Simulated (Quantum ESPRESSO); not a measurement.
# GaBAs2 (invented, CuAu-ordered zincblende type): band edges, effective masses and transport, part 6 of 7

Aim: where do the bands of GaBAs2 (invented, CuAu-ordered zincblende type) have their extrema, how heavy are electrons and holes, and what Seebeck coefficient follows?

Quantum ESPRESSO 7.5; DFT PBE, scalar-relativistic, plane waves, SSSP efficiency pseudopotentials.

So far, gap on the ground-state mesh (eV): step 2 (a first look on a coarse mesh) 0.857; step 3 (relaxing the structure) 0.425. The relaxed cell has a = 3.694, c = 5.416 Å (conventional setting).

## (7) Effective masses

Central differences along 13 directions give the curvature at each extremum. Two step lengths are used, which the caption names.

Contents of bands.in:

```
&CONTROL
  verbosity = 'high'
  calculation = 'bands'
  prefix      = 'x'
  outdir      = './tmp'
  pseudo_dir  = './pseudo'
/
&SYSTEM
  nbnd = 23
  ibrav       = 0
  nat         = 4
  ntyp        = 3
  ecutwfc     = 60.0
  ecutrho     = 480.0
  occupations = 'fixed'
/
&ELECTRONS
  diago_full_acc = .true.
  diago_thr_init = 1.0d-9
  conv_thr         = 1.0d-12
  mixing_beta      = 0.7
  electron_maxstep = 100
/
ATOMIC_SPECIES
 B      10.8100  B.upf
 Ga     69.7230  Ga.upf
 As     74.9216  As.upf
CELL_PARAMETERS angstrom
     3.693808353    0.000000000    0.000000000
     0.000000000    3.693808353    0.000000000
     0.000000000    0.000000000    5.415677181
ATOMIC_POSITIONS crystal
 B      0.000000000   0.000000000   0.000000000
 Ga     0.500000000   0.500000000   0.500000000
 As     0.000000000   0.500000000   0.212161112
 As     0.500000000   0.000000000   0.787838888
K_POINTS crystal
 212
  -0.500000000 -0.500000000  0.000000000 1
  -0.476484486 -0.500000000  0.000000000 1
  -0.500000000 -0.476484486  0.000000000 1
  -0.500000000 -0.500000000  0.034477272 1
  -0.483372020 -0.483372020  0.000000000 1
  -0.483372020 -0.516627980  0.000000000 1
  -0.483372020 -0.500000000  0.024379113 1
  -0.483372020 -0.500000000 -0.024379113 1
      [... 204 more points cut here ...]
```

Run with:

```sh
> OMP_NUM_THREADS=1 mpirun -n 4 pw.x -nk 4 -in bands.in > bands.out
```

Output:

```text
[banner, memory and clock lines left out]
Program PWSCF v.7.5

     file Ga.upf: wavefunction(s)  4S renormalized

     Atomic positions and unit cell read from directory:
     ./tmp/x.save/

     Message from routine setup:
     using ibrav=0 with symmetry is DISCOURAGED, use correct ibrav instead

     G-vector sticks info

     bravais-lattice index     =            0
     lattice parameter (alat)  =       6.9803  a.u.
     unit-cell volume          =     498.6526 (a.u.)^3
     number of atoms/cell      =            4
     number of atomic types    =            3
     number of electrons       =        26.00
     number of Kohn-Sham states=           23
     kinetic-energy cutoff     =      60.0000  Ry
     charge density cutoff     =     480.0000  Ry
     Exchange-correlation= PBE
                           (   1   4   3   4   0   0   0)

     celldm(1)=   6.980286  celldm(2)=   0.000000  celldm(3)=   0.000000
     celldm(4)=   0.000000  celldm(5)=   0.000000  celldm(6)=   0.000000

     crystal axes: (cart. coord. in units of alat)
               a(1) = (   1.000000   0.000000   0.000000 )
               a(2) = (   0.000000   1.000000   0.000000 )
               a(3) = (   0.000000   0.000000   1.466150 )

     reciprocal axes: (cart. coord. in units 2 pi/alat)
               b(1) = (  1.000000  0.000000  0.000000 )
               b(2) = (  0.000000  1.000000  0.000000 )
               b(3) = (  0.000000  0.000000  0.682058 )

     PseudoPot. # 1 for B  read from file:
     ./pseudo/B.upf
     Pseudo is Ultrasoft + core correction, Zval =  3.0
     Using radial grid of  781 points,  4 beta functions with:
                l(1) =   0
                l(2) =   0
                l(3) =   1
                l(4) =   1
     Q(r) pseudized with  8 coefficients,  rinner =    1.100   1.100   1.100

     PseudoPot. # 2 for Ga read from file:
     ./pseudo/Ga.upf
     Pseudo is Projector augmented-wave + core cor, Zval = 13.0
     Shape of augmentation charge: PSQ
     Using radial grid of 1205 points,  6 beta functions with:
                l(1) =   0
                l(2) =   0
                l(3) =   1
                l(4) =   1
                l(5) =   2
                l(6) =   2
     Q(r) pseudized with 0 coefficients

     PseudoPot. # 3 for As read from file:
     ./pseudo/As.upf
     Pseudo is Ultrasoft + core correction, Zval =  5.0
     Using radial grid of 1209 points,  4 beta functions with:
                l(1) =   0
                l(2) =   0
                l(3) =   1
                l(4) =   1
     Q(r) pseudized with 0 coefficients

     atomic species   valence    mass     pseudopotential
     B                 3.00    10.81000     B ( 1.00)
     Ga               13.00    69.72300     Ga( 1.00)
     As                5.00    74.92160     As( 1.00)

      8 Sym. Ops. (no inversion) found

   Cartesian axes

     site n.     atom                  positions (alat units)
         1        B      tau(   1) = (   0.0000000   0.0000000   0.0000000  )
         2        Ga     tau(   2) = (   0.5000000   0.5000000   0.7330750  )
         3        As     tau(   3) = (   0.0000000   0.5000000   0.3110600  )
         4        As     tau(   4) = (   0.5000000   0.0000000   1.1550900  )

   Crystallographic axes

     site n.     atom                  positions (cryst. coord.)
         1        B      tau(   1) = (  0.0000000  0.0000000  0.0000000  )
         2        Ga     tau(   2) = (  0.5000000  0.5000000  0.5000000  )
         3        As     tau(   3) = (  0.0000000  0.5000000  0.2121611  )
         4        As     tau(   4) = (  0.5000000  0.0000000  0.7878389  )

     number of k points=   212
                       cart. coord. in units 2pi/alat
        k(    1) = (  -0.5000000  -0.5000000   0.0000000), wk =   0.0094340
        k(    2) = (  -0.4764845  -0.5000000   0.0000000), wk =   0.0094340
        k(    3) = (  -0.5000000  -0.4764845   0.0000000), wk =   0.0094340
        k(    4) = (  -0.5000000  -0.5000000   0.0235155), wk =   0.0094340
        k(    5) = (  -0.4833720  -0.4833720   0.0000000), wk =   0.0094340
        k(    6) = (  -0.4833720  -0.5166280   0.0000000), wk =   0.0094340
        [...]

                       cryst. coord.
        k(    1) = (  -0.5000000  -0.5000000   0.0000000), wk =   0.0094340
        k(    2) = (  -0.4764845  -0.5000000   0.0000000), wk =   0.0094340
        k(    3) = (  -0.5000000  -0.4764845   0.0000000), wk =   0.0094340
        k(    4) = (  -0.5000000  -0.5000000   0.0344773), wk =   0.0094340
        k(    5) = (  -0.4833720  -0.4833720   0.0000000), wk =   0.0094340
        k(    6) = (  -0.4833720  -0.5166280   0.0000000), wk =   0.0094340
        [...]

     Dense  grid:    88587 G-vectors     FFT dimensions: (  50,  50,  72)

     Smooth grid:    31303 G-vectors     FFT dimensions: (  36,  36,  54)

     Dynamical RAM for                 wfc:       1.37 MB

     Dynamical RAM for     wfc (w. buffer):       1.37 MB

     Dynamical RAM for           str. fact:       4.06 MB

     Dynamical RAM for           local pot:       0.00 MB

     Dynamical RAM for          nlocal pot:       2.51 MB

     Dynamical RAM for                qrad:       5.27 MB

     Dynamical RAM for          rho,v,vnew:       8.18 MB

     Dynamical RAM for           G-vectors:       5.31 MB

     Dynamical RAM for          h,s,v(r/c):       0.10 MB

     Dynamical RAM for          <psi|beta>:       0.01 MB

     Dynamical RAM for                 psi:       2.75 MB

     Dynamical RAM for                hpsi:       2.75 MB

     Dynamical RAM for                spsi:       2.75 MB

     Dynamical RAM for      wfcinit/wfcrot:       2.76 MB

     Dynamical RAM for           addusdens:      64.54 MB

     The potential is recalculated from file :
     ./tmp/x.save/charge-density

     Starting wfcs are   21 randomized atomic wfcs +    2 random wfcs
     Checking if some PAW data can be deallocated...
       PAW data deallocated on    3 nodes for type:  2

     Band Structure Calculation
     Davidson diagonalization with overlap

     Computing kpt #:     1  of    53 on this pool

     Computing kpt #:     2  of    53 on this pool

     Computing kpt #:     3  of    53 on this pool

     Computing kpt #:     4  of    53 on this pool

     Computing kpt #:     5  of    53 on this pool
     c_bands:  1 eigenvalues not converged

     Computing kpt #:     6  of    53 on this pool
     c_bands:  1 eigenvalues not converged

     Computing kpt #:     7  of    53 on this pool

     Computing kpt #:     8  of    53 on this pool

     Computing kpt #:     9  of    53 on this pool

     Computing kpt #:    10  of    53 on this pool

     Computing kpt #:    11  of    53 on this pool
     c_bands:  1 eigenvalues not converged

     Computing kpt #:    12  of    53 on this pool
     c_bands:  1 eigenvalues not converged

     Computing kpt #:    13  of    53 on this pool
     c_bands:  1 eigenvalues not converged

     Computing kpt #:    14  of    53 on this pool
     c_bands:  1 eigenvalues not converged

     Computing kpt #:    15  of    53 on this pool

     Computing kpt #:    16  of    53 on this pool

[...]
c_bands:  1 eigenvalues not converged

[...]
c_bands:  1 eigenvalues not converged

[...]
c_bands:  1 eigenvalues not converged

[...]
c_bands:  1 eigenvalues not converged

[...]
c_bands:  1 eigenvalues not converged

[...]
c_bands:  1 eigenvalues not converged

[...]
c_bands:  1 eigenvalues not converged

[...]
c_bands:  1 eigenvalues not converged

[...]
c_bands:  1 eigenvalues not converged

[...]
c_bands:  1 eigenvalues not converged

[...]
c_bands:  1 eigenvalues not converged

[...]
Computing kpt #:    46  of    53 on this pool

     Computing kpt #:    47  of    53 on this pool

     Computing kpt #:    48  of    53 on this pool

     Computing kpt #:    49  of    53 on this pool

     Computing kpt #:    50  of    53 on this pool
     c_bands:  1 eigenvalues not converged

     Computing kpt #:    51  of    53 on this pool
     c_bands:  1 eigenvalues not converged

     Computing kpt #:    52  of    53 on this pool
     c_bands:  1 eigenvalues not converged

     Computing kpt #:    53  of    53 on this pool
     c_bands:  1 eigenvalues not converged

     ethr =  1.00E-09,  avg # of iterations = 84.2

     End of band structure calculation

          k =-0.5000-0.5000 0.0000 (  3880 PWs)   bands (ev):

    -7.5264  -7.5264  -7.4349  -7.4071  -7.3696  -3.2921  -3.2921  -0.7205
     0.4451   3.6356   4.0012   4.0012   4.5061   8.0822   8.6286   8.6286
     9.2899  16.2112  16.2272  16.2272  18.6888  19.6998  20.2351

          k =-0.4765-0.5000 0.0000 (  3908 PWs)   bands (ev):

    -7.5265  -7.5262  -7.4348  -7.4074  -7.3697  -3.3040  -3.3010  -0.7033
     0.4576   3.6274   3.9890   4.0048   4.5080   8.1006   8.6246   8.6483
     9.3221  16.1346  16.2203  16.2427  18.6552  19.6409  20.2182

          k =-0.5000-0.4765 0.0000 (  3908 PWs)   bands (ev):

    -7.5265  -7.5262  -7.4348  -7.4074  -7.3697  -3.3040  -3.3010  -0.7033
     0.4576   3.6274   3.9890   4.0048   4.5080   8.1006   8.6246   8.6483
     9.3221  16.1346  16.2203  16.2427  18.6552  19.6409  20.2182

          k =-0.5000-0.5000 0.0235 (  3912 PWs)   bands (ev):

    -7.5265  -7.5265  -7.4349  -7.4072  -7.3696  -3.2912  -3.2912  -0.7193
     0.4491   3.6286   3.9904   3.9904   4.4812   8.1198   8.6537   8.6537
     9.3092  16.1861  16.2115  16.2115  18.6178  19.6611  20.1461

     [... levels at further points cut ...]
          k = 0.0102-0.0102-0.0102 (  3918 PWs)   bands (ev):

    -7.5549  -7.4371  -7.4369  -7.4046  -7.3926  -6.4303  -3.3420  -0.2997
     3.8487   3.8492   7.0525   7.6253   7.6449   8.3217   8.3587   9.6033
    10.6720  10.6821  11.0352  15.4691  17.1876  17.2094  17.5909

     XML data file, pseudopotentials, collected wavefunctions
```

Run time: 3.4 min. Hardware: 4 MPI ranks of Arm Neoverse V1, shared host; peak memory 0.13 GiB.

Numbers from this step:

```
gap                             : 0.4246 eV
least direct gap at the extrema : 0.639 eV
```

Principal masses from central differences at 0.008 and 0.03 1/Å; none where several bands meet, where no mass tensor could be fitted or where the gap at the point is too small for a parabola; 0.04 and 0.08 1/Å away from Γ, extrapolated to zero step, since the plane-wave count jumps with k. Band extrema:

| band | point | k1 | k2 | k3 | valleys in the zone | degeneracy | E - E_VBM (eV) | direct gap there (eV) | m1 (m_e) | m2 (m_e) | m3 (m_e) | DOS mass of one valley (m_e) | conductivity mass (m_e) | non-parabolicity (1/eV) |
| --- | --- | --- | --- | --- | --- | --- | --- | --- | --- | --- | --- | --- | --- | --- |
| conduction | M | -0.5 | -0.5 | 0 | 1 | 1 | 0.4246 | 3.576 | 0.161 | 0.331 | 0.331 | 0.26 | 0.245 | - |
| conduction | R | 0 | -0.5 | -0.5 | 2 | 1 | 0.5885 | 1.341 | 0.15 | 0.219 | 0.464 | 0.248 | 0.224 | - |
| conduction | Γ | 0 | 0 | 0 | 1 | 1 | 0.639 | 0.639 | 0.122 | 0.122 | 0.15 | 0.131 | 0.13 | - |
| valence | Γ | 0 | 0 | 0 | 1 | 2 | 0 | 0.639 | - | - | - | - | - | - |

Cartesian directions of the cell. Directional masses, by row:

| band | point | branch from the edge | offset from the edge (eV) | m along 100 (m_e) | m along 010 (m_e) | m along 001 (m_e) | m along 110 (m_e) | m along 101 (m_e) | m along 011 (m_e) | m along 111 (m_e) |
| --- | --- | --- | --- | --- | --- | --- | --- | --- | --- | --- |
| conduction | M | 1 | 0 | 0.33 | 0.33 | 0.161 | 0.33 | 0.217 | 0.217 | 0.245 |
| conduction | R | 1 | 0 | 0.15 | 0.458 | 0.217 | 0.226 | 0.178 | 0.299 | 0.224 |
| conduction | Γ | 1 | 0 | 0.123 | 0.123 | 0.15 | 0.121 | 0.135 | 0.135 | 0.13 |
| conduction | Γ | 2 | 0.0561 | 0.348 | 0.348 | - | 0.358 | 0.615 | 0.615 | 0.567 |
| valence | Γ | 1 | 0 | 2.41 | 2.41 | 0.302 | 0.257 | 0.537 | 0.537 | 0.27 |
| valence | Γ | 2 | 0 | 0.0595 | 0.0595 | 0.302 | 0.075 | 0.0996 | 0.0996 | 0.1 |

Band alignment, in eV, zero at the valence-band maximum:

|  | energy (eV) |
| --- | --- |
| conduction M | 0.42 |
| conduction R | 0.59 |
| conduction Γ | 0.64 |
| conduction Γ | 0.69 |
| valence Γ | 0.00 |
| valence Γ | 0.00 |

The refined gap is 0.425 eV, within a few meV of the value on the ground-state mesh.

(Continued in part 7 of 7.)

[Launcher and loader lines and one remark on files are left out of these logs.]

[Logs are printed without paths, hosts, clocks, repeated set-up lines and the standing remarks that a program may print on its own settings, such as how far it seeks lower states.]

[Hosts, paths, dates, database ids (printed as entryN), source tags and the programs' standing remarks are cut or masked in the printed files.]
